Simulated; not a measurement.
# Honeycomb GeSe monolayer in a perpendicular field

What dipole does a perpendicular field induce in the honeycomb GeSe monolayer, and does the gap follow? A positive field points along +c.

Program: an electronic-structure code. Level of theory: plane-wave DFT, PBE-D3(BJ), built-in PAW (set soft_1); PAW set soft_1. Results are calculated unless marked as measured.

## Step 1: The structure

The cell holds 2 atoms: 1 Se and 1 Ge. Cell: a = 3.670 Å, b = 3.670 Å, c = 33.950 Å, α = 90.0°, β = 90.0°, γ = 120.0°. Vacuum lies along c.

As a file:

```cif
data_structure
_symmetry_space_group_name_H-M 'P 1'
_symmetry_Int_Tables_number 1
_cell_length_a 3.6700
_cell_length_b 3.6700
_cell_length_c 33.9500
_cell_angle_alpha 90.000
_cell_angle_beta 90.000
_cell_angle_gamma 120.000
_cell_volume 396.01
loop_
_atom_site_label
_atom_site_type_symbol
_atom_site_fract_x
_atom_site_fract_y
_atom_site_fract_z
_atom_site_occupancy
Se1 Se 0.66667 0.33333 0.47865 1
Ge2 Ge 0.33333 0.66667 0.52135 1
```

## Step 2: Relaxing the slab

The starting cell is a guess, so the in-plane lattice and the atoms are relaxed first, with the slab cut off from its images along the normal.

input.yaml reads:

```yaml
crystal:
  lattice:
    - [3.67, 0.0, 0.0]
    - [-1.835, 3.1783132319, 0.0]
    - [0.0, 0.0, 33.9500000013]
  atoms:
    - { symbol: Se, position: [0.6666666667, 0.3333333333, 0.4786450663] }
    - { symbol: Ge, position: [0.3333333333, 0.6666666667, 0.5213549337] }
  periodic: [true, true, false]
kpoints:
  mp_grid: { grid: [12, 12, 1] }
hamiltonian:
  xc: pbe
  dispersion: d3bj
  pseudopotentials: { kind: paw, paw: { folder: soft_1 } }
scf:
  occupations: { method: fermi_dirac, width: 0.05 }
  convergence: { dr2_threshold: 1.0e-09 }
relax:
  f_tol: 0.004
  max_steps: 90
  cell: {}
output:
  write_potential: true
  write_density: true
  volumetric_format: npy
```

The run is started by

```
dft run input.yaml --threads 2 --pin off --max-ram 3072MiB --backend cpu --events-out ev --progress --plain --runs-dir out
```

Numbers of over 12 decimals in the logs are rounded to 6 here.

Output:

```text
Warning: relax.cell: scf.convergence.dr2_threshold = 1e-9 eV is looser than the 1.52552392257e-10 eV advised for a relaxation that steers and ends on the stress (1e-10 eV for each atom of the cell: 2, times the square of relax.cell.stress_2d_tol = 0.05 N/m over 11.4 Å (the atoms' height at the walk's start and 5 Å past either face), 4.367e-2 GPa, over a crystal's default 0.05). What an SCF threshold leaves in a stress goes as its square root, and in the free energy as the threshold itself, and one threshold admits the most on a small cell: [figures from the program's tests cut] Set scf.convergence.dr2_threshold to 1.52552392257e-10 eV or tighter. [rest of the remark cut]
Engine: dft, x86_64-unknown-linux-gnu
Pseudopotentials: kind: paw
Pseudopotential: Se, paw, valence charge 16, recommended cutoff 420 eV (normal), soft_1/Se.paw
Pseudopotential: Ge, paw, valence charge 14, recommended cutoff 420 eV (normal), soft_1/Ge.paw
Functional definition: PBE
  parameter kappa = 0.804
  parameter beta = 0.066725
  exchange = pbe_x(kappa = kappa, mu = beta*pi^2/3)
  correlation = pbe_c(beta = beta)
Crystal: 2 atoms, lattice volume = 396.007 Å³
Basis set: ecut = 420 eV, 7709 PW (Γ), exchange–correlation on 50×50×480 points (8 copies of the dense FFT grid, shifted against one another)
Bands: 19, of which v1, the nominal top of the filled ones, is band 15 counted from 1 (14 counted from 0)
Symmetry: 6 space group operations
Space group: P3m1 (ITA 156), of the structure as read, at distance tolerance 7.3e-5 Å
k-points: 19 of 144 (time reversal used)
Non-local potential: Se, projectors of the file, l = 0: 2, l = 1: 2, l = 2: 3, l = 3: 1
Non-local potential: Ge, projectors of the file, l = 0: 2, l = 1: 2, l = 2: 3, l = 3: 1
PAW form: soft (Blöchl's): semilocal exchange-correlation on the pseudo side does not see the compensation charge
PAW one-centre angular grid: Se, 590 points (default); XC on 64 Gauss nodes
PAW one-centre angular grid: Ge, 590 points (default); XC on 64 Gauss nodes
Initial density: superposition of atomic densities (neutral atoms: chi_scale 0, normalization atom)
Initial wavefunctions: pseudopotential atomic-orbital guess
Functional: x = pbe(κ = 0.804, μ = 0.219515), c = pbe(β = 0.066725)
iter 1 solved again at ethr=2.08e-3 eV; its pass at ethr=3.10e-3 eV (dr2=6.24e-1 eV) is discarded
SCF iter   1: F=—  HF=-9764.941284 eV  |F-HF|=—  |Δ(HF+E_count)|=         —  Δρ=9.68e-3  dr2=6.28e-1  ethr=2.08e-3  ⟨swp⟩=1.2  Hψ=3026  notcnv=0
preconditioner: auto → Resta (q_TF=auto, 1.775 Å⁻¹)  ε∞=1.4  [insulator: Δε(μ)=2.454 eV  Ē_g=9.731 eV  σ=0.050 eV  W_gap=1.00  n_scr=18 (ndim 8)  ℏωp=5.9 eV  f_vac=0.825  D(μ)=0.00/eV (n_scr^D=0)  ε∞_Penn≈1.4  vacuum switching on, ρ_ref=6.9e-3 e/Å³]
SCF iter   2: F=—  HF=-9764.977785 eV  |F-HF|=—  |Δ(HF+E_count)|=   3.65e-2  Δρ=7.23e-3  dr2=1.22e0  ethr=2.08e-3  ⟨swp⟩=4.1  Hψ=1061  notcnv=0
SCF iter   3: F=—  HF=-9764.852704 eV  |F-HF|=—  |Δ(HF+E_count)|=   1.25e-1  Δρ=4.21e-3  dr2=1.71e-1  ethr=2.08e-3  ⟨swp⟩=4.4  Hψ=1005  notcnv=0
SCF iter   4: F=—  HF=-9764.832208 eV  |F-HF|=—  |Δ(HF+E_count)|=   2.05e-2  Δρ=1.53e-3  dr2=1.22e-2  ethr=5.71e-4  ⟨swp⟩=3.3  Hψ=821  notcnv=0
SCF iter   5: F=—  HF=-9764.831570 eV  |F-HF|=—  |Δ(HF+E_count)|=   6.38e-4  Δρ=3.11e-4  dr2=1.76e-4  ethr=4.08e-5  ⟨swp⟩=2.5  Hψ=517  notcnv=0
SCF iter   6: F=—  HF=-9764.831662 eV  |F-HF|=—  |Δ(HF+E_count)|=   9.20e-5  Δρ=7.42e-5  dr2=1.02e-5  ethr=5.85e-7  ⟨swp⟩=3.2  Hψ=619  notcnv=0
SCF iter   7: F=—  HF=-9764.831683 eV  |F-HF|=—  |Δ(HF+E_count)|=   2.08e-5  Δρ=9.14e-6  dr2=2.63e-7  ethr=3.39e-8  ⟨swp⟩=3.2  Hψ=627  notcnv=0
SCF iter   8: F=—  HF=-9764.831694 eV  |F-HF|=—  |Δ(HF+E_count)|=   1.11e-5  Δρ=3.17e-6  dr2=2.47e-8  ethr=8.78e-10  ⟨swp⟩=2.9  Hψ=724  notcnv=0
SCF iter   9: F=—  HF=-9764.831694 eV  |F-HF|=—  |Δ(HF+E_count)|=   4.65e-8  Δρ=7.39e-7  dr2=3.20e-9  ethr=8.23e-11  ⟨swp⟩=3.4  Hψ=767  notcnv=0
SCF iter  10: F=-9764.831694 eV  HF=-9764.831694 eV  |F-HF|=2.20e-10  |Δ(HF+E_count)|=  2.82e-10  Δρ=1.85e-7  dr2=1.27e-10  ethr=3.33e-12  ⟨swp⟩=10.1  Hψ=2163  notcnv=0
SCF 1 converged in 10 iterations: F = -9764.831694 eV  dr2 = 1.27e-10
  greatest PAW one-centre occupation: 1.000 electrons in one spin orbital (limit 2), on the Se atom at site 0 (counted from 0), in its partial waves of l = 2
relax step   1: F+E_penalty+E_count = -9764.83169371 eV  Δ(F+E_penalty+E_count) = +0.000e0 eV  max|allowed force component| = 8.516e-2 eV/Å  Δτ_max = 0.0000 Å  P = -0.561 N/m  Ω = 396.007 Å³  fix = [c, alpha, beta]  reactions: c -0.000 N/m  (10 SCF iters, accepted)
Crystal: 2 atoms, lattice volume = 392.004 Å³
Basis set: ecut = 420 eV, 7565 PW (Γ), exchange–correlation on 50×50×480 points (8 copies of the dense FFT grid, shifted against one another)
Initial density: handed on by an earlier stage of this run
Initial wavefunctions: those handed on with the density
iter 1 solved again at ethr=3.96e-6 eV; its pass at ethr=3.10e-3 eV (dr2=1.19e-3 eV) is discarded
SCF iter   1: F=—  HF=-9764.835023 eV  |F-HF|=—  |Δ(HF+E_count)|=         —  Δρ=1.95e-4  dr2=1.08e-3  ethr=3.96e-6  ⟨swp⟩=3.2  Hψ=2310  notcnv=0
preconditioner: auto → Resta (q_TF=auto, 1.778 Å⁻¹)  ε∞=1.4  [insulator: Δε(μ)=2.322 eV  Ē_g=9.517 eV  σ=0.050 eV  W_gap=1.00  n_scr=18 (ndim 8)  ℏωp=5.9 eV  f_vac=0.833  D(μ)=0.00/eV (n_scr^D=0)  ε∞_Penn≈1.4  vacuum switching on, ρ_ref=6.6e-3 e/Å³]
SCF iter   2: F=—  HF=-9764.835324 eV  |F-HF|=—  |Δ(HF+E_count)|=   3.00e-4  Δρ=3.16e-4  dr2=3.49e-3  ethr=3.61e-6  ⟨swp⟩=2.6  Hψ=508  notcnv=0  recentre
SCF iter   3: F=—  HF=-9764.834897 eV  |F-HF|=—  |Δ(HF+E_count)|=   4.26e-4  Δρ=8.70e-5  dr2=7.09e-5  ethr=3.61e-6  ⟨swp⟩=2.4  Hψ=465  notcnv=0
SCF iter   4: F=—  HF=-9764.834902 eV  |F-HF|=—  |Δ(HF+E_count)|=   4.89e-6  Δρ=1.56e-5  dr2=3.09e-6  ethr=2.36e-7  ⟨swp⟩=2.8  Hψ=485  notcnv=0
SCF iter   5: F=—  HF=-9764.834914 eV  |F-HF|=—  |Δ(HF+E_count)|=   1.15e-5  Δρ=5.81e-6  dr2=8.61e-8  ethr=1.03e-8  ⟨swp⟩=2.7  Hψ=555  notcnv=0
SCF iter   6: F=—  HF=-9764.834914 eV  |F-HF|=—  |Δ(HF+E_count)|=   8.59e-8  Δρ=2.27e-6  dr2=1.05e-8  ethr=2.87e-10  ⟨swp⟩=3.2  Hψ=714  notcnv=0
SCF iter   7: F=-9764.834914 eV  HF=-9764.834914 eV  |F-HF|=6.00e-11  |Δ(HF+E_count)|=   1.01e-8  Δρ=2.67e-7  dr2=1.65e-10  ethr=3.33e-12  ⟨swp⟩=9.7  Hψ=2683  notcnv=0
SCF 2 converged in 7 iterations: F = -9764.834914 eV  dr2 = 1.65e-10
relax step   2: F+E_penalty+E_count = -9764.83491383 eV  Δ(F+E_penalty+E_count) = -3.220e-3 eV  max|allowed force component| = 3.281e-2 eV/Å  Δτ_max = 0.0027 Å  P = -0.254 N/m  Ω = 392.004 Å³  energy of the carried Pulay correction = +6.215e-5 eV  fix = [c, alpha, beta]  reactions: c -0.000 N/m  (7 SCF iters, accepted)
Crystal: 2 atoms, lattice volume = 385.170 Å³
Basis set: ecut = 420 eV, 7421 PW (Γ), exchange–correlation on 50×50×480 points (8 copies of the dense FFT grid, shifted against one another)
iter 1 solved again at ethr=1.91e-6 eV; its pass at ethr=3.10e-3 eV (dr2=5.73e-4 eV) is discarded
SCF iter   1: F=—  HF=-9764.836239 eV  |F-HF|=—  |Δ(HF+E_count)|=         —  Δρ=3.37e-4  dr2=6.06e-4  ethr=1.91e-6  ⟨swp⟩=3.3  Hψ=2501  notcnv=0
preconditioner: auto → Resta (q_TF=auto, 1.783 Å⁻¹)  ε∞=1.4  [insulator: Δε(μ)=2.250 eV  Ē_g=9.563 eV  σ=0.050 eV  W_gap=1.00  n_scr=18 (ndim 8)  ℏωp=6.0 eV  f_vac=0.832  D(μ)=0.00/eV (n_scr^D=0)  ε∞_Penn≈1.4  vacuum switching on, ρ_ref=6.6e-3 e/Å³]
SCF iter   2: F=—  HF=-9764.836054 eV  |F-HF|=—  |Δ(HF+E_count)|=   1.85e-4  Δρ=1.62e-4  dr2=7.14e-5  ethr=1.91e-6  ⟨swp⟩=2.1  Hψ=449  notcnv=0
SCF iter   3: F=—  HF=-9764.836072 eV  |F-HF|=—  |Δ(HF+E_count)|=   1.75e-5  Δρ=8.66e-5  dr2=1.58e-4  ethr=2.38e-7  ⟨swp⟩=3.4  Hψ=586  notcnv=0
SCF iter   4: F=—  HF=-9764.836059 eV  |F-HF|=—  |Δ(HF+E_count)|=   1.24e-5  Δρ=4.61e-5  dr2=4.40e-5  ethr=2.38e-7  ⟨swp⟩=2.0  Hψ=426  notcnv=0
SCF iter   5: F=—  HF=-9764.836055 eV  |F-HF|=—  |Δ(HF+E_count)|=   3.77e-6  Δρ=1.48e-5  dr2=3.89e-6  ethr=1.47e-7  ⟨swp⟩=1.7  Hψ=407  notcnv=0
SCF iter   6: F=—  HF=-9764.836056 eV  |F-HF|=—  |Δ(HF+E_count)|=   5.26e-7  Δρ=3.02e-6  dr2=1.40e-7  ethr=1.30e-8  ⟨swp⟩=2.0  Hψ=450  notcnv=0
SCF iter   7: F=—  HF=-9764.836066 eV  |F-HF|=—  |Δ(HF+E_count)|=   1.02e-5  Δρ=6.58e-7  dr2=1.18e-9  ethr=3.33e-12  ⟨swp⟩=10.3  Hψ=2761  notcnv=0
SCF iter   8: F=-9764.836066 eV  HF=-9764.836066 eV  |F-HF|=3.07e-10  |Δ(HF+E_count)|=   1.99e-9  Δρ=1.44e-7  dr2=4.79e-11  ethr=3.33e-12  ⟨swp⟩=8.3  Hψ=1805  notcnv=0
SCF 3 converged in 8 iterations: F = -9764.836066 eV  dr2 = 4.79e-11
relax step   3: F+E_penalty+E_count = -9764.83606608 eV  Δ(F+E_penalty+E_count) = -1.152e-3 eV  max|allowed force component| = 5.414e-2 eV/Å  Δτ_max = 0.0094 Å  P = +0.064 N/m  Ω = 385.170 Å³  energy of the carried Pulay correction = +1.697e-4 eV  fix = [c, alpha, beta]  reactions: c +0.000 N/m  (8 SCF iters, accepted)
[...]
relax step   4: F+E_penalty+E_count = -9764.83635717 eV  Δ(F+E_penalty+E_count) = -2.911e-4 eV  max|allowed force component| = 4.130e-3 eV/Å  Δτ_max = 0.0042 Å  P = +0.002 N/m  Ω = 387.029 Å³  energy of the carried Pulay correction = +1.403e-4 eV  fix = [c, alpha, beta]  reactions: c +0.000 N/m  (7 SCF iters, accepted)
[...]
relax step   5: F+E_penalty+E_count = -9764.83635832 eV  Δ(F+E_penalty+E_count) = -1.142e-6 eV  max|allowed force component| = 1.614e-4 eV/Å  Δτ_max = 0.0002 Å  P = -0.000 N/m  Ω = 387.009 Å³  energy of the carried Pulay correction = +1.406e-4 eV  fix = [c, alpha, beta]  reactions: c -0.000 N/m  (5 SCF iters, accepted)
Initial wavefunctions: pseudopotential atomic-orbital guess (no wavefunctions were taken with the density)
iter 1 solved again at ethr=1.94e-7 eV; its pass at ethr=3.10e-3 eV (dr2=5.83e-5 eV) is discarded
SCF iter   1: F=—  HF=-9764.836200 eV  |F-HF|=—  |Δ(HF+E_count)|=         —  Δρ=6.94e-6  dr2=4.71e-8  ethr=1.94e-7  ⟨swp⟩=5.3  Hψ=3704  notcnv=0
SCF iter   2: F=—  HF=-9764.836221 eV  |F-HF|=—  |Δ(HF+E_count)|=   2.09e-5  Δρ=3.64e-6  dr2=1.93e-8  ethr=1.57e-10  ⟨swp⟩=3.9  Hψ=888  notcnv=0
SCF iter   3: F=—  HF=-9764.836221 eV  |F-HF|=—  |Δ(HF+E_count)|=   1.95e-8  Δρ=1.68e-6  dr2=5.98e-8  ethr=6.44e-11  ⟨swp⟩=2.4  Hψ=481  notcnv=0
SCF iter   4: F=—  HF=-9764.836221 eV  |F-HF|=—  |Δ(HF+E_count)|=   5.31e-9  Δρ=9.29e-7  dr2=1.04e-8  ethr=6.44e-11  ⟨swp⟩=2.7  Hψ=447  notcnv=0
SCF iter   5: F=-9764.836221 eV  HF=-9764.836221 eV  |F-HF|=1.35e-10  |Δ(HF+E_count)|=  4.64e-10  Δρ=2.47e-7  dr2=4.19e-10  ethr=3.33e-12  ⟨swp⟩=11.9  Hψ=2646  notcnv=0
SCF 6 converged in 5 iterations: F = -9764.836221 eV  dr2 = 4.19e-10
relax step   6: F+E_penalty+E_count = -9764.83622097 eV  Δ(F+E_penalty+E_count) = +1.373e-4 eV  max|allowed force component| = 3.038e-6 eV/Å  Δτ_max = 0.0000 Å  P = -0.001 N/m  Ω = 387.009 Å³  fix = [c, alpha, beta]  reactions: c -0.000 N/m  stress off target by 5.80e-4 N/m on what of the cell is left free  SCF on the basis re-selected at this cell (its energy is not comparable with the rows above)  (5 SCF iters)
basis re-selected at this cell: Δ(F+E_penalty+E_count) = +1.373e-4 eV, ΔP = -0.000 N/m vs the last step (what re-selecting the basis moved, of the pressure what is left beyond the Pulay correction that the steps carried, after the strain that the cell walked since its last selection, with what the two solves' SCF thresholds leave and, on support functions, any second-order correction that the steps lacked; it is no m [...]
SCF converged after 5 iterations
Free energy (F): -9764.836221 eV
Harris-Foulkes:  -9764.836221 eV  (|F-HF|=1.35e-10)
Internal energy: -9764.836221 eV  (E = F + TS)
E sigma→0 (E₀):  -9764.836221 eV
Fermi energy:    -4.655125 eV
--- Per-component energies (eV) ---
  E_band       = -925.090818
  E_kinetic    = 201.182862
  E_local      = -58334.029473  (includes V_loc(G=0)·N_el)
  E_nonlocal   = -140.942071
  E_hartree    = 28986.590889
  E_xc         = -156.462031
  E_vxc        = -154.660910  (∫ρ·V_xc dr)
  E_paw        = -4137.872382  (= ΣΔE_a)
  E_vpaw       = -469.823349  (= ΣTr[D̂ρ^β])
  E_aug_tail   = -0.000360  (compensation charges beyond the density's cutoff)
  E_ewald      = 23817.081941
  E_disp       = -0.385595  (pairwise vdW)
  E_smearing   = -0.000000  (= −TS)
  E_closure    = -0.000000  (closes the sum)
  Σ components = -9764.836221   (vs F -9764.836221, Δ=0.00e0)
--- Forces (eV/Å), atoms counted from 1 ---
  atom   1  Se     0.00000000    -0.00000000    -0.00000236
  atom   2  Ge    -0.00000000    -0.00000000     0.00000372
  max |Σ_I F_I| component: 1.37e-6 eV/Å
--- 2D stress c σ (N/m, compression-positive) ---
       -0.000580      -0.000000       0.000000
       -0.000000      -0.000580       0.000000
        0.000000       0.000000      -0.000000
  P = ½ c Tr σ = -0.0006 N/m
--- Band table (eV; the first three rows and the last of 19) ---
  k-point 0: bands = [... 11 lower, -12.2083, -6.1326, -5.8035, -5.8035, -3.1497, -1.0815, -1.0815, -0.5291]
  k-point 1: bands = [... 11 lower, -12.1813, -6.5198, -6.0062, -5.9422, -2.7129, -1.3355 (-1.3355°), -0.9583, -0.3970]
  k-point 2: bands = [... 11 lower, -12.1350, -7.6001, -6.2764, -5.9342, -2.7304, -1.2333 (-1.2333°), -0.7194, -0.0410]
  k-point 18: bands = [... 11 lower, -13.0034, -9.5054, -7.8953, -6.7415, -3.3143, -1.2236, -0.4783, 2.7820]
  ° read free of the cell's end (the report's vacuum.weakly_bound_levels)
--- Relaxed structure (5 steps of the walk, 5 accepted, 1 SCFs on fresh bases) ---
  F+E_penalty+E_count = -9764.83622097 eV   max|allowed force component| = 3.038e-6 eV/Å   (the final SCF, on the basis selected at the relaxed cell)
  cell:  # Å, volume = 387.0093 Å³
    - [3.628069, -3.1035471083037955e-18, 0]
    - [-1.814034, 3.142000, 0]
    - [0, 0, 33.9500000013]
  atoms:
    - { symbol: Se, position: [0.666667, 0.333333, 0.478565] }
    - { symbol: Ge, position: [0.333333, 0.666667, 0.521435] }
```

The job ended after 24 s (2 threads of Intel Xeon Platinum 8559C (Emerald Rapids), shared host; peak memory 0.79 GiB; 44 s of CPU time).

The steps of the relaxation:

| step | energy less that of the first step (eV) | largest force component (eV/Å) | volume (Å³) |
| --- | --- | --- | --- |
| 1 | 0.0000 | 0.0852 | 396.01 |
| 2 | -0.0032 | 0.0328 | 392.00 |
| 3 | -0.0044 | 0.0541 | 385.17 |
| 4 | -0.0047 | 0.0041 | 387.03 |
| 5 | -0.0047 | 0.0002 | 387.01 |
| 6* | -0.0045 | 0.0000 | 387.01 |

Relaxation steps marked * repeat the geometry before them on a plane-wave basis chosen anew for their cell, so energy and pressure can jump there.

The run keeps the 6 symmetry operations that it works with, so distortions that break them were not tested.

| cell as run | before | after | change |
| --- | --- | --- | --- |
| a (Å) | 3.670 | 3.628 | -1.1 % |
| b (Å) | 3.670 | 3.628 | -1.1 % |

The relaxed structure:

```cif
data_structure
_symmetry_space_group_name_H-M 'P 1'
_symmetry_Int_Tables_number 1
_cell_length_a 3.6281
_cell_length_b 3.6281
_cell_length_c 33.9500
_cell_angle_alpha 90.000
_cell_angle_beta 90.000
_cell_angle_gamma 120.000
_cell_volume 387.01
loop_
_atom_site_label
_atom_site_type_symbol
_atom_site_fract_x
_atom_site_fract_y
_atom_site_fract_z
_atom_site_occupancy
Se1 Se 0.66667 0.33333 0.47856 1
Ge2 Ge 0.33333 0.66667 0.52144 1
```

Numbers from this step:

| Item | Value |
| --- | --- |
| gap on the k-mesh | 2.286 eV |

The lattice constant a goes from 3.670 to 3.628 Å.

(Part 1 of 2 ends here.)

[Logs are printed without paths, hosts, clocks, repeated set-up lines and the standing remarks that a program may print on its own settings, such as how far it seeks lower states.]

[Hosts, paths, dates, database ids (printed as entryN), source tags and the programs' standing remarks are cut or masked in the printed files.]

[Maps of the electrostatic potential energy from the program leave out the sawtooth potential of an applied field or a dipole correction, so their vacuum need not be flat; planar profiles and work functions include it.]
